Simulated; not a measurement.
# Which metal contacts 2H-MoSTe? The Schottky-Mott estimate

If a metal and one layer of 2H-MoSTe lined up by their vacuum levels alone, the barrier for electrons would be the work function less the affinity, and that for holes the ionisation energy less the work function. What does that give for common contact metals?

Set-up. Plane waves with PAW datasets (the program's set soft_2), PBE. Layers: cell and atoms relaxed with a dispersion term, band edges read against the vacuum level. Here the gap is 1.15 eV, the ionisation energy 4.42 eV and the affinity 3.27 eV, on the Te face, which meets the metal (the other face differs by +1.49 eV). Metals: relaxed slabs of 7 layers at the tabulated experimental lattice constant, Fermi-Dirac smearing of 0.1 eV, Ni with spin. Labels allow 0.1 eV either way.

The runs side by side:

| metal | work function (eV) | barrier for electrons (eV) | barrier for holes (eV) | by the rule |
| --- | --- | --- | --- | --- |
| Sc(0001) | 3.59 | 0.32 | 0.83 | favours electrons |
| Al(111) | 4.03 | 0.76 | 0.39 | favours holes |
| Hf(0001) | 4.33 | 1.06 | 0.09 | at the valence edge |
| Ti(0001) | 4.37 | 1.10 | 0.05 | at the valence edge |
| Ag(111) | 4.49 | 1.22 | −0.07 | at the valence edge |
| Mo(110) | 4.56 | 1.29 | −0.14 | no barrier for holes |
| Cu(111) | 4.82 | 1.55 | −0.40 | no barrier for holes |
| W(110) | 4.84 | 1.57 | −0.42 | no barrier for holes |
| Ru(0001) | 5.01 | 1.74 | −0.59 | no barrier for holes |
| Ni(111) | 5.06 | 1.79 | −0.64 | no barrier for holes |
| Pd(111) | 5.24 | 1.97 | −0.82 | no barrier for holes |
| Au(111) | 5.27 | 2.00 | −0.85 | no barrier for holes |
| Pt(111) | 5.71 | 2.44 | −1.29 | no barrier for holes |

**Answer.** By the rule the Fermi level lies over the conduction edge for 0, inside the gap for 4 and under the valence edge for 9 of the 13 metals. The middle of the gap lies 3.84 eV under the vacuum level: metals with a smaller work function favour electrons, those with a larger one holes. Worked for Cu(111): 4.82 − 3.27 = 1.55 eV and 4.42 − 4.82 = −0.40 eV, which add up to the gap, 1.15 eV.

Caveats: This is the limit without any interaction. A real contact lowers the metal's work function by compressing its electron tail, moves charge and can pin the Fermi level, so barriers at bonded contacts depend far less on the metal; van der Waals contacts come nearer to the rule. The layer is built from a prototype, and its stability was not tested. PBE gaps usually lie under quasiparticle gaps, which makes the two barriers together too small, and a missing barrier can be an artefact of that. Spin-orbit coupling is left out; in such layers it splits the valence bands and can move the edges by a tenth of an eV or more. The table is a selection: not every member that was run is listed.

Wall times in the study that this comes from, which may hold more runs than are used here, on shared hosts:

| run | level | formula | atoms | k-mesh | cutoff | hardware | runs | wall time |
| --- | --- | --- | --- | --- | --- | --- | --- | --- |
| cell relaxation | PBE-D3(BJ) | TeMoS | 3 | 12×12×1 | 420 eV | 2 threads of Arm Neoverse V2 | 1 | 47 s |
| SCF, bands and DOS | PBE-D3(BJ) | TeMoS | 3 | 18×18×1 | 420 eV | 2 threads of Arm Neoverse V2 | 1 | 14 s |
| SCF and bands | PBE-D3(BJ) | TeMoS | 3 | 18×18×1 | 420 eV | 2 threads of Arm Neoverse V2 | 2 | 14 to 15 s each |
| SCF | PBE | Sc | 7 | 14×14×1 | 420 eV to 1350 eV | 2 threads of Intel Xeon 6975P-C (Granite Rapids) | 3 | 40 s to 3.2 min each |
| SCF | LDA | Sc | 7 | 14×14×1 | 420 eV to 1061.2 eV | 2 threads of Intel Xeon 6975P-C (Granite Rapids) | 2 | 42 s to 3.1 min each |
| SCF | PBEsol | Sc | 7 | 14×14×1 | 420 eV | 2 threads of Intel Xeon 6975P-C (Granite Rapids) | 1 | 42 s |
| SCF | RPBE | Sc | 7 | 14×14×1 | 420 eV | 2 threads of Intel Xeon 6975P-C (Granite Rapids) | 1 | 43 s |
| SCF | r2SCAN | Sc | 7 | 14×14×1 | 500 eV | 2 threads of Intel Xeon 6975P-C (Granite Rapids) | 1 | 67 s |
| relaxation of atoms | PBE | Sc | 7 | 14×14×1 | 420 eV | 2 threads of Intel Xeon 6975P-C (Granite Rapids) | 1 | 50 s |
| SCF | PBE | Al | 7 | 16×16×1 | 420 eV to 570 eV | 2 threads of Arm Neoverse V2 | 3 | 8.6 to 12 s each |
| SCF | LDA | Al | 7 | 16×16×1 | 420 eV to 598.7 eV | 2 threads of Arm Neoverse V2 | 2 | 8.1 to 12 s each |
| SCF | PBEsol | Al | 7 | 16×16×1 | 420 eV | 2 threads of Arm Neoverse V2 | 1 | 7.6 s |
| SCF | RPBE | Al | 7 | 16×16×1 | 420 eV | 2 threads of Arm Neoverse V2 | 1 | 7.6 s |
| SCF | r2SCAN | Al | 7 | 16×16×1 | 500 eV | 2 threads of Arm Neoverse V2 | 1 | 16 s |
| relaxation of atoms | PBE | Al | 7 | 16×16×1 | 420 eV | 2 threads of Arm Neoverse V2 | 1 | 13 s |
| SCF | PBE | Hf | 7 | 15×15×1 | 420 eV to 1230 eV | 4 threads of Intel Xeon 6975P-C (Granite Rapids) | 3 | 51 s to 2.9 min each |
| SCF | LDA | Hf | 7 | 15×15×1 | 420 eV to 789.1 eV | 4 threads of Intel Xeon 6975P-C (Granite Rapids) | 2 | 45 to 48 s each |
| SCF | PBEsol | Hf | 7 | 15×15×1 | 420 eV | 4 threads of Intel Xeon 6975P-C (Granite Rapids) | 1 | 49 s |
| SCF | RPBE | Hf | 7 | 15×15×1 | 420 eV | 4 threads of Intel Xeon 6975P-C (Granite Rapids) | 1 | 49 s |
| SCF | r2SCAN | Hf | 7 | 15×15×1 | 500 eV | 4 threads of Intel Xeon 6975P-C (Granite Rapids) | 1 | 85 s |
| relaxation of atoms | PBE | Hf | 7 | 15×15×1 | 420 eV | 4 threads of Intel Xeon 6975P-C (Granite Rapids) | 1 | 2.8 min |
| SCF | PBE, spin-orbit | Hf | 7 | 15×15×1 | 420 eV | 4 threads of Intel Xeon 6975P-C (Granite Rapids) | 1 | 5.3 min |
| SCF | PBE | Ti | 7 | 16×16×1 | 420 eV to 1230 eV | 2 threads of Arm Neoverse N1 | 3 | 63 s to 7.6 min each |
| SCF | LDA | Ti | 7 | 16×16×1 | 420 eV to 1142.9 eV | 2 threads of Arm Neoverse N1 | 2 | 63 s to 6.5 min each |
| SCF | PBEsol | Ti | 7 | 16×16×1 | 420 eV | 2 threads of Arm Neoverse N1 | 1 | 62 s |
| SCF | RPBE | Ti | 7 | 16×16×1 | 420 eV | 2 threads of Arm Neoverse N1 | 1 | 60 s |
| SCF | r2SCAN | Ti | 7 | 16×16×1 | 500 eV | 2 threads of Arm Neoverse N1 | 1 | 2.1 min |
| relaxation of atoms | PBE | Ti | 7 | 16×16×1 | 420 eV | 2 threads of Arm Neoverse N1 | 1 | 3.1 min |
| SCF | PBE | various | 7 | 16×16×1 to 18×18×1 | 420 eV to 1800 eV | 4 threads of Arm Neoverse N1 | 24 | 37 s to 23 min each |
| SCF | LDA | various | 7 | 16×16×1 to 18×18×1 | 420 eV to 1251.7 eV | 4 threads of Arm Neoverse N1 | 16 | 36 s to 5.9 min each |
| SCF | PBEsol | various | 7 | 16×16×1 to 18×18×1 | 420 eV | 4 threads of Arm Neoverse N1 | 8 | 37 s to 1.7 min each |
| SCF | RPBE | various | 7 | 16×16×1 to 18×18×1 | 420 eV | 4 threads of Arm Neoverse N1 | 8 | 36 s to 1.7 min each |
| SCF | r2SCAN | various | 7 | 16×16×1 to 18×18×1 | 500 eV | 4 threads of Arm Neoverse N1 | 8 | 73 s to 3.1 min each |
| relaxation of atoms | PBE | various | 7 | 16×16×1 to 18×18×1 | 420 eV | 4 threads of Arm Neoverse N1 | 8 | 82 s to 4.4 min each |
| SCF | PBE, spin-orbit | various | 7 | 16×16×1 to 17×17×1 | 420 eV | 4 threads of Arm Neoverse N1 | 7 | 4.8 to 13 min each |
| SCF | PBE, spin-polarised | Ni | 7 | 19×19×1 | 420 eV to 1400 eV | 4 threads of Arm Neoverse N1 | 2 | 2.9 to 15 min each |
| SCF | LDA, spin-polarised | Ni | 7 | 19×19×1 | 420 eV to 1333.4 eV | 4 threads of Arm Neoverse N1 | 2 | 3.7 to 14 min each |
| SCF | PBEsol, spin-polarised | Ni | 7 | 19×19×1 | 420 eV | 4 threads of Arm Neoverse N1 | 1 | 2.9 min |
| SCF | RPBE, spin-polarised | Ni | 7 | 19×19×1 | 420 eV | 4 threads of Arm Neoverse N1 | 1 | 2.8 min |
| SCF | r2SCAN, spin-polarised | Ni | 7 | 19×19×1 | 500 eV | 4 threads of Arm Neoverse N1 | 1 | 34 min |
| relaxation of atoms | PBE, spin-polarised | Ni | 7 | 19×19×1 | 420 eV | 4 threads of Arm Neoverse N1 | 1 | 4.9 min |
